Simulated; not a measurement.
# 1T-SiS2 monolayer in a perpendicular field, part 2 of 3

What dipole does a perpendicular field induce in the 1T-SiS2 monolayer, and does the gap follow? A positive field points along +c.

Plane-wave DFT, r2SCAN-D4, built-in PAW.

So far. Step 2 (Relaxation): The lattice constant a goes from 3.300 to 3.279 Å.

## Step 3: Atoms held, field 0

A sawtooth potential applies the field, turning back in the middle of the vacuum. With the dipole correction the typed value is the field outside the slab. The induced dipole is small, so the SCF threshold is tight.

The cell differs from the one that the last finished run ended in (c 34.589 → 20.624 Å).

input.yaml

```yaml
crystal:
  lattice:
    - [3.2787438222, 0.0, 0.0]
    - [-1.6393719111, 2.8394754425, 0.0]
    - [0.0, 0.0, 20.6241560513]
  atoms:
    - { symbol: S, position: [0.6666666667, 0.3333333333, 0.4363814925] }
    - { symbol: Si, position: [0.0, 0.0, 0.5] }
    - { symbol: S, position: [0.3333333333, 0.6666666667, 0.5636185075] }
kpoints:
  mp_grid: { grid: [18, 18, 1] }
  band_path:
    path: [[0, 0, 0], [0.5, 0, 0], [0.33333333, 0.33333333, 0], [0, 0, 0]]
    npoints: 16
hamiltonian:
  xc: r2scan
  dispersion: d4
scf:
  occupations: { method: fermi_dirac, width: 0.05 }
  convergence: { dr2_threshold: 1.0e-10 }
efield:
  axis: 3
  dipole_correction: true
  ramp_position: 0.97
  ramp_width: 0.06
  amplitude: 0
output:
  dos: { projected: true, e_range: [-6, 5] }
  bader: true
  write_potential: true
  write_density: true
  volumetric_format: npy
  elf: true
```

On the command line:

```
$ dft run input.yaml --threads 2 --pin off --max-ram 3072MiB --backend cpu --events-out ev --progress --plain --runs-dir out
```

Numbers of over 12 decimals in the logs are rounded to 6 here.

Log:

```text
[...]
Crystal: 3 atoms, lattice volume = 192.009 Å³
Basis set: ecut = 500 eV, 4773 PW (Γ), exchange–correlation on 96×96×640 points (64 copies of the dense FFT grid, shifted against one another)
Bands: 12, of which v1, the nominal top of the filled ones, is band 8 counted from 1 (7 counted from 0)
Symmetry: 6 space group operations
k-points: 37 of 324 (time reversal used)
[...]
SCF iter   1: F=—  HF=-2452.768454 eV  |F-HF|=—  |Δ(HF+E_count)|=         —  Δρ=3.19e-3  dr2=2.50e-2  dr2_τ=3.70e-2  ethr=1.77e-3  p=0.000 e·Å  D=3.12e-14 V/Å  ΔV_dip=-0.00 eV  dr2_dipole=2.53e-9  V_vac-E_F(+/−)=5.62/5.62 eV  ⟨swp⟩=10.0  Hψ=4440  notcnv=0
efield: sawtooth ramp at fractional position 0.9700 (set: `efield.ramp_position`, or a place that a band, a saddle search or an elastic batch's reference lends), width 0.0600; the density the first Hamiltonian is built on has a dipole p = 0.000 e·Å; the dipole correction subtracts the counter field D = 3.12e-14 V/Å, which shifts the + side's vacuum level by -0.00 eV against the − side's; the planar-averaged density in the ramp window peaks in size at 4.6e-6 e/Å³
[...]
SCF iter   2: F=—  HF=-2452.829382 eV  |F-HF|=—  |Δ(HF+E_count)|=   6.09e-2  Δρ=2.00e-3  dr2=8.67e-3  dr2_τ=1.80e-4  ethr=1.56e-4  p=-0.000 e·Å  D=-3.45e-5 V/Å  ΔV_dip=0.00 eV  dr2_dipole=3.24e-8  V_vac-E_F(+/−)=5.89/5.89 eV  ⟨swp⟩=3.1  Hψ=1327  notcnv=0
[...]
SCF iter  11: F=-2452.828164 eV  HF=-2452.828164 eV  |F-HF|=1.05e-11  |Δ(HF+E_count)|=  1.00e-11  Δρ=8.43e-8  dr2=1.80e-11  dr2_τ=7.53e-13  ethr=1.00e-12  p=-0.000 e·Å  D=-1.30e-8 V/Å  ΔV_dip=0.00 eV  dr2_dipole=9.86e-13  V_vac-E_F(+/−)=5.83/5.83 eV  ⟨swp⟩=4.3  Hψ=1527  notcnv=0
SCF 1 converged in 11 iterations: F = -2452.828164 eV  dr2 = 1.80e-11
[...]
NSCF: frozen V_eff on 49 k-points
efield: sawtooth ramp at fractional position 0.9700 (kept from the solve that this one continues, or follows in the run), width 0.0600; the density the first Hamiltonian is built on has a dipole p = -0.000 e·Å; the dipole correction subtracts the counter field D = -1.30e-8 V/Å, which shifts the + side's vacuum level by +0.00 eV against the − side's; the planar-averaged density in the ramp window peaks in size at 6.3e-8 e/Å³
[...]
SCF converged after 11 iterations
Free energy (F): -2452.828164 eV
[...]
Internal energy: -2452.828164 eV  (E = F + TS)
E sigma→0 (E₀):  -2452.828164 eV
Fermi energy:    -2.254465 eV
Dipole field:    D = 0.000001 V/Å  (p = 0.000001 e·Å, saw-weighted, corrected)
Work function:   Φ+ = 5.8344 eV   Φ− = 5.8344 eV
Levels:          The Fermi level and band energies are counted from a zero that moves with the ramp; work functions are not
[...]
--- Band table (eV; the first three rows and the last of 37) ---
  k-point 0: bands = [... 4 lower, -3.6616, -3.6616, -3.5647, -3.5647, 1.4946, 2.0072, 2.5016, 2.5016]
  k-point 1: bands = [... 4 lower, -4.1721, -4.0042, -3.5792, -3.3271, 1.6259, 2.2309, 2.5615, 2.5988]
  k-point 2: bands = [... 4 lower, -4.4415, -4.2461, -4.0315, -3.1880, 1.4824, 2.6310, 2.8825, 3.1562]
  k-point 36: bands = [... 4 lower, -8.1898, -7.7285, -4.2465, -4.2465, 0.4832, 3.9865, 3.9865, 5.3839]
--- Bader charges: 3 sites ---
  site symbol  charge [e]  shift [e]
     0      S     -1.2812     0.0121
     1     Si      2.5624     0.0242
     2      S     -1.2812     0.0121
  estimated error of the sums over rays = 3.8e-4 e
```

Run time: 31 s. Hardware: 2 threads of Intel Xeon Platinum 8223CL at 3.00GHz (Skylake/Cascade Lake), shared host; peak memory 0.76 GiB; 60 s of CPU time.

In the SCF lines HF is the Harris–Foulkes energy and dr2 the Hartree energy of the density residual, in eV; the loop may stop once dr2 is under the threshold and the program's other checks hold. Hψ counts applications of the Hamiltonian.

This step gave:

* dipole along the normal: 1.43e-6 e·Å
* gap along the path: 1.793 eV
* smallest direct gap along the path: 2.421 eV
* ionisation energy, upper face: 6.756 eV
* electron affinity, upper face: 4.963 eV
* gap, the smaller of path and mesh: 1.793 eV

Running mean over a fixed 2.7 Å (it still follows the layers) of the planar mean; the ramp of the sawtooth is left out. The electron's electrostatic potential energy less the Fermi level by z:

| z (Å) | electron's electrostatic potential energy less the Fermi level (eV) |
| --- | --- |
| 3.0 | 5.83 |
| 3.5 | 5.83 |
| 4.0 | 5.83 |
| 4.5 | 5.83 |
| 5.0 | 5.83 |
| 5.5 | 5.83 |
| 6.0 | 5.80 |
| 6.5 | 5.68 |
| 7.0 | 5.07 |
| 7.5 | 3.17 |
| 8.0 | 0.662 |
| 8.5 | -1.85 |
| 9.0 | -4.86 |
| 9.5 | -7.51 |
| 10.0 | -8.68 |
| 10.5 | -8.77 |
| 11.0 | -7.94 |
| 11.5 | -5.63 |
| 12.0 | -2.54 |
| 12.5 | 0.0343 |
| 13.0 | 2.57 |
| 13.5 | 4.72 |
| 14.0 | 5.61 |
| 14.5 | 5.79 |
| 15.0 | 5.83 |
| 15.5 | 5.83 |
| 16.0 | 5.83 |
| 16.5 | 5.83 |
| 17.0 | 5.83 |
| 17.5 | 5.83 |

The density of states has structure finer than the step of the table below, so its rows give means over 0.2 eV, whole bins alone (the curve runs from -6 to 2.85 eV). Peaks (eV: height): -3.74: 4.34, -2.25: 3.85, -1.95: 5.49, -1.81: 5.89, -1.45: 8.63, 2.74: 2.57.

The density of states by energy, zero at the Fermi level of the run, which the smearing sets inside the gap; means over each step:

energy (eV), density of states (states/eV a cell) and a bar:
```
     -5.8       1.05 ########
     -5.6       0.97 #######
     -5.4       0.96 #######
     -5.2       1.08 ########
     -5.0       1.28 #########
     -4.8       1.41 ##########
     -4.6       1.37 ##########
     -4.4       1.37 ##########
     -4.2       1.72 ############
     -4.0       1.78 #############
     -3.8       2.32 #################
     -3.6       2.24 ################
     -3.4       0.94 #######
     -3.2       0.82 ######
     -3.0       0.74 #####
     -2.8       0.70 #####
     -2.6       1.61 ############
     -2.4       2.04 ###############
     -2.2       2.46 ##################
     -2.0       3.03 ######################
     -1.8       4.20 ##############################
     -1.6       3.18 #######################
     -1.4       3.95 ############################
     -1.2       1.40 ##########
     -1.0       0.84 ######
     -0.8       0.00 
     -0.6       0.00 
     -0.4       0.00 
     -0.2       0.00 
      0.0       0.00 
      0.2       0.00 
      0.4       0.00 
      0.6       0.00 
      0.8       0.01 
      1.0       0.34 ##
      1.2       0.44 ###
      1.4       0.45 ###
      1.6       0.50 ####
      1.8       0.54 ####
      2.0       0.59 ####
      2.2       0.63 #####
      2.4       0.78 ######
      2.6       1.01 #######
```

Projected DOS per atom over height of the atomic layer and energy from the Fermi level. Layers: S Si S from below.

Ten even steps from '_' (0.00 states/eV) to '@' (1.93 states/eV), each cell a mean:
```
..::..
__..__
__..__
__..__
______
______
______
______
______
..__..
##__##
@@__@@
++__++
--__--
..__..
::..::
==::==
--::--
::..::
::..::
......
......
```
Columns: height of the atomic layer (Å) from 9 to 11.6; rows upwards: energy from the Fermi level (eV) from -5.96 to 2.86.

The electronic bands at the labelled points (eV, zero at the Fermi level of the run, which the smearing sets inside the gap):

| point | band 5 | band 6 | band 7 | band 8 | band 9 | band 10 | band 11 | band 12 |
| --- | --- | --- | --- | --- | --- | --- | --- | --- |
| Γ | -1.41 | -1.41 | -1.31 | -1.31 | 3.75 | 4.26 | 4.76 | 4.76 |
| halfway | -3.50 | -3.23 | -1.81 | -1.10 | 2.38 | 5.28 | 5.86 | 6.22 |
| M | -4.07 | -3.53 | -2.00 | -1.55 | 0.87 | 4.76 | 4.94 | 6.30 |
| halfway | -5.38 | -4.04 | -2.21 | -1.79 | 2.28 | 5.55 | 6.16 | 6.21 |
| K | -5.94 | -5.47 | -1.99 | -1.99 | 2.74 | 6.24 | 6.24 | 7.64 |
| halfway | -4.84 | -2.69 | -2.36 | -1.45 | 3.26 | 5.24 | 6.07 | 6.77 |
| Γ | -1.41 | -1.41 | -1.31 | -1.31 | 3.75 | 4.26 | 4.76 | 4.76 |

The electronic bands as a text plot (rows in eV, shown from -8.9 to 4.8 only):

```
    4.5 |++++                                               +++++
    3.9 |++++++                                           +++++++
    3.3 |      +                                ++++++++++
    2.8 |       +++                  +++++++++++
    2.2 |          ++             +++
    1.6 |            +++        ++
    1.1 |               ++++++++
    0.5 |
   -0.1 |
   -0.7 |    ***
   -1.2 |****   **********                     ********  ********
   -1.8 |**************************************        **********
   -2.4 |  * ***                  ******  *****    ****      ***
   -2.9 |   *   ***                            *******      *
   -3.5 |    **    ***** *********               **       **
   -4.1 |      *     **********   ***          **      ***
   -4.6 |       *              ***   **      **    ******
   -5.2 |        ***              **   ************   *
   -5.8 |           ****            *********      ***
   -6.4 |***********    **         ****   *********   ***********
   -6.9 |           *     *********                 **
   -7.5 |            *                           ***
   -8.1 |             ***                       *
   -8.6 |                ***                 ***
         Γ                   M           K                      Γ
```

Electrostatic potential energy in the ca plane at fractional y = 0.000, with atoms of Si within 0.2 Å of it. With pseudopotentials it is smooth inside the atoms' cores, unlike the true potential.

Values in eV, 5 rows by 16 columns, each cell a mean:
```
  4   4   4   4   4   3   3  -3 -28 -19   1   3   4   4   4   4
  4   4   4   4   4   3   2  -4  -8  -6  -2   3   4   4   4   4
  4   4   4   4   4   3   1  -7  -2  -4  -4   3   4   4   4   4
  4   4   4   4   4   3   2  -3 -14  -9  -1   3   4   4   4   4
  4   4   4   4   4   3   3  -4 -31 -21   1   3   4   4   4   4
```
Columns run along c (16.0 Å, from fractional 0.08 to 0.86 of the cell; values clipped at the 3rd and 97th percentile), rows up along a (3.3 Å). Atoms in or near the plane, at fractional coordinates: Si at (0.50, 0.00).

Valence density in the ca plane at fractional y = 0.000, with atoms of Si within 0.2 Å of it. It is the smooth field of the valence electrons, not physical close to the nuclei.

Ten even steps from '0' (0.00 e/Å³) to '9' (0.52 e/Å³), each cell a mean:
```
00000000000000000001355325631000000000000000
00000000000000000012467667753100000000000000
00000000000000000124677667775310000000000000
00000000000000000137996446897420000000000000
00000000000000000147996445898520000000000000
00000000000000000135887556886410000000000000
00000000000000000013577667764210000000000000
00000000000000000001356546642100000000000000
00000000000000000001255214531000000000000000
```
Columns run along c (16.0 Å, from fractional 0.08 to 0.86 of the cell), rows up along a (3.3 Å). Atoms in or near the plane, at fractional coordinates: Si at (0.50, 0.00).

ELF in the ca plane at fractional y = 0.000, with atoms of Si within 0.2 Å of it. It is the smooth field of the valence electrons, not physical close to the nuclei.

Ten even steps from '0' (0.00) to '9' (0.78), each cell a mean:
```
00000000000000000000244223531000000000000000
00000000000000000123578547864210000000000000
00000000000000002468898658988753100000000000
00000000000000025899997436899986310000000000
00000000000000025899997325899997310000000000
00000000000000014689998547999875200000000000
00000000000000001245788658876531000000000000
00000000000000000001366325642100000000000000
00000000000000000000243242421000000000000000
```
Columns run along c (16.0 Å, from fractional 0.08 to 0.86 of the cell), rows up along a (3.3 Å). Atoms in or near the plane, at fractional coordinates: Si at (0.50, 0.00).

The gap is 1.79 eV, with the valence edge 6.76 eV and the conduction edge 4.96 eV under the upper vacuum level.

## Step 4: Atoms held, field 0.03 V/Å

Edit input.yaml of step 3 so:

```diff
@@ -25,6 +25,4 @@
   ramp_width: 0.06
-  amplitude: 0
+  amplitude: 0.03
 output:
-  dos: { projected: true, e_range: [-6, 5] }
-  bader: true
   write_potential: true
@@ -32,2 +30 @@
   volumetric_format: npy
-  elf: true
```

Log:

```text
[...]
Crystal: 3 atoms, lattice volume = 192.009 Å³
Basis set: ecut = 500 eV, 4773 PW (Γ), exchange–correlation on 96×96×640 points (64 copies of the dense FFT grid, shifted against one another)
Bands: 12, of which v1, the nominal top of the filled ones, is band 8 counted from 1 (7 counted from 0)
Symmetry: 6 space group operations
k-points: 37 of 324 (time reversal used)
[...]
--- Band table (eV; the first three rows and the last of 37) ---
  k-point 0: bands = [... 4 lower, -3.6617, -3.6617, -3.5647, -3.5647, 1.4944, 2.0072, 2.5016, 2.5016]
  k-point 1: bands = [... 4 lower, -4.1722, -4.0043, -3.5792, -3.3271, 1.6258, 2.2309, 2.5612, 2.5988]
  k-point 2: bands = [... 4 lower, -4.4415, -4.2462, -4.0316, -3.1880, 1.4823, 2.6305, 2.8824, 3.1543]
  k-point 36: bands = [... 4 lower, -8.1890, -7.7285, -4.2491, -4.2439, 0.4832, 3.9825, 3.9903, 5.3838]
[key lines of the parts left out:]
SCF converged after 10 iterations
Free energy (F): -2452.828268 eV
Fermi energy:    -2.254499 eV
Dipole field:    D = 0.006555 V/Å  (p = 0.006955 e·Å, saw-weighted, corrected)
```

Run time: 17 s. Hardware: 2 threads; peak memory 0.75 GiB.

The dipole is 0.00696 e·Å, and the gap 1.793 eV.

## Step 5: Single point, field -0.03 V/Å

Edit input.yaml of step 4 so:

```diff
@@ -25,3 +25,3 @@
   ramp_width: 0.06
-  amplitude: 0.03
+  amplitude: -0.03
 output:
```

Log:

```text
[...]
Crystal: 3 atoms, lattice volume = 192.009 Å³
Basis set: ecut = 500 eV, 4773 PW (Γ), exchange–correlation on 96×96×640 points (64 copies of the dense FFT grid, shifted against one another)
Bands: 12, of which v1, the nominal top of the filled ones, is band 8 counted from 1 (7 counted from 0)
Symmetry: 6 space group operations
k-points: 37 of 324 (time reversal used)
[...]
--- Band table (eV; the first three rows and the last of 37) ---
  k-point 0: bands = [... 4 lower, -3.6617, -3.6617, -3.5647, -3.5647, 1.4944, 2.0072, 2.5016, 2.5016]
  k-point 1: bands = [... 4 lower, -4.1722, -4.0043, -3.5792, -3.3271, 1.6258, 2.2309, 2.5612, 2.5988]
  k-point 2: bands = [... 4 lower, -4.4415, -4.2462, -4.0316, -3.1880, 1.4823, 2.6305, 2.8824, 3.1543]
  k-point 36: bands = [... 4 lower, -8.1890, -7.7285, -4.2491, -4.2439, 0.4832, 3.9825, 3.9903, 5.3838]
[key lines of the parts left out:]
SCF converged after 10 iterations
Free energy (F): -2452.828268 eV
Fermi energy:    -2.254499 eV
Dipole field:    D = -0.006555 V/Å  (p = -0.006955 e·Å, saw-weighted, corrected)
```

The job ended after 17 s (2 threads; peak memory 0.76 GiB).

The dipole is -0.00696 e·Å, and the gap 1.793 eV.

## Step 6: Single point, field 0.15 V/Å

Edit input.yaml of step 5 so:

```diff
@@ -23,5 +23,5 @@
   dipole_correction: true
-  ramp_position: 0.97
-  ramp_width: 0.06
-  amplitude: -0.03
+  ramp_position: 0.9394
+  ramp_width: 0.1212
+  amplitude: 0.15
 output:
```

Log:

```text
[...]
Crystal: 3 atoms, lattice volume = 192.009 Å³
Basis set: ecut = 500 eV, 4773 PW (Γ), exchange–correlation on 96×96×640 points (64 copies of the dense FFT grid, shifted against one another)
Bands: 12, of which v1, the nominal top of the filled ones, is band 8 counted from 1 (7 counted from 0)
Symmetry: 6 space group operations
k-points: 37 of 324 (time reversal used)
[...]
--- Band table (eV; the first three rows and the last of 37) ---
  k-point 0: bands = [... 4 lower, -3.6645, -3.6645, -3.5635, -3.5635, 1.4916, 2.0065, 2.5008, 2.5008]
  k-point 1: bands = [... 4 lower, -4.1731, -4.0054, -3.5798, -3.3277, 1.6234, 2.2295, 2.5529, 2.5980]
  k-point 2: bands = [... 4 lower, -4.4425, -4.2469, -4.0322, -3.1887, 1.4814, 2.6185, 2.8816, 3.0926]
  k-point 36: bands = [... 4 lower, -8.1867, -7.7292, -4.2603, -4.2343, 0.4823, 3.9656, 4.0048, 5.3825]
[key lines of the parts left out:]
SCF converged after 10 iterations
Free energy (F): -2452.830772 eV
Fermi energy:    -2.255288 eV
Dipole field:    D = 0.032775 V/Å  (p = 0.034778 e·Å, saw-weighted, corrected)
```

Elapsed: 18 s, on 2 threads; peak memory 0.75 GiB; 35 s of CPU time.

The dipole is 0.0348 e·Å, and the gap 1.792 eV.

## Step 7: Atoms held, field 0.25 V/Å

Edit input.yaml of step 6 so:

```diff
@@ -25,3 +25,3 @@
   ramp_width: 0.1212
-  amplitude: 0.15
+  amplitude: 0.25
 output:
```

Log:

```text
[...]
Crystal: 3 atoms, lattice volume = 192.009 Å³
Basis set: ecut = 500 eV, 4773 PW (Γ), exchange–correlation on 96×96×640 points (64 copies of the dense FFT grid, shifted against one another)
Bands: 12, of which v1, the nominal top of the filled ones, is band 8 counted from 1 (7 counted from 0)
Symmetry: 6 space group operations
k-points: 37 of 324 (time reversal used)
[...]
--- Band table (eV; the first three rows and the last of 37) ---
  k-point 0: bands = [... 4 lower, -3.6695, -3.6695, -3.5616, -3.5616, 1.4859, 2.0051, 2.4993, 2.4993]
  k-point 1: bands = [... 4 lower, -4.1748, -4.0074, -3.5807, -3.3286, 1.6188, 2.2262, 2.5204, 2.5965]
  k-point 2: bands = [... 4 lower, -4.4443, -4.2483, -4.0334, -3.1899, 1.4797, 2.5789, 2.8801, 2.9019]
  k-point 36: bands = [... 4 lower, -8.1857, -7.7306, -4.2703, -4.2270, 0.4805, 3.9502, 4.0155, 5.3800]
[key lines of the parts left out:]
SCF converged after 11 iterations
Free energy (F): -2452.835410 eV
Fermi energy:    -2.256734 eV
Dipole field:    D = 0.054636 V/Å  (p = 0.057975 e·Å, saw-weighted, corrected)
```

Wall time 18 s (2 threads); peak memory 0.75 GiB; 35 s of CPU time.

The dipole is 0.0580 e·Å, and the gap 1.792 eV.

## Step 8: Single point, field -0.25 V/Å

Edit input.yaml of step 7 so:

```diff
@@ -25,4 +25,6 @@
   ramp_width: 0.1212
-  amplitude: 0.25
+  amplitude: -0.25
 output:
+  dos: { projected: true, e_range: [-6, 5] }
+  bader: true
   write_potential: true
@@ -30 +32,2 @@
   volumetric_format: npy
+  elf: true
```

Log:

```text
[...]
Crystal: 3 atoms, lattice volume = 192.009 Å³
Basis set: ecut = 500 eV, 4773 PW (Γ), exchange–correlation on 96×96×640 points (64 copies of the dense FFT grid, shifted against one another)
Bands: 12, of which v1, the nominal top of the filled ones, is band 8 counted from 1 (7 counted from 0)
Symmetry: 6 space group operations
k-points: 37 of 324 (time reversal used)
[...]
k-point 2: bands = [... 4 lower, -4.4443, -4.2483, -4.0334, -3.1899, 1.4797, 2.5789, 2.8801, 2.9019]
  k-point 36: bands = [... 4 lower, -8.1857, -7.7306, -4.2703, -4.2270, 0.4805, 3.9502, 4.0155, 5.3800]
--- Bader charges: 3 sites ---
  site symbol  charge [e]  shift [e]
     0      S     -1.2723     0.0121
     1     Si      2.5624     0.0242
     2      S     -1.2901     0.0120
  estimated error of the sums over rays = 3.7e-4 e
[key lines of the parts left out:]
SCF converged after 11 iterations
Free energy (F): -2452.835410 eV
Fermi energy:    -2.256734 eV
Dipole field:    D = -0.054636 V/Å  (p = -0.057975 e·Å, saw-weighted, corrected)
```

The job ended after 33 s (2 threads; peak memory 0.76 GiB; 65 s of CPU time).

The dipole is -0.0580 e·Å, and the gap 1.792 eV.

(Part 2 of 3 ends here.)

[Logs are printed without paths, hosts, clocks, repeated set-up lines and the standing remarks that a program may print on its own settings, such as how far it seeks lower states.]

[Hosts, paths, dates, database ids (printed as entryN), source tags and the programs' standing remarks are cut or masked in the printed files.]

[Maps of the electrostatic potential energy from the program leave out the sawtooth potential of an applied field or a dipole correction, so their vacuum need not be flat; planar profiles and work functions include it.]
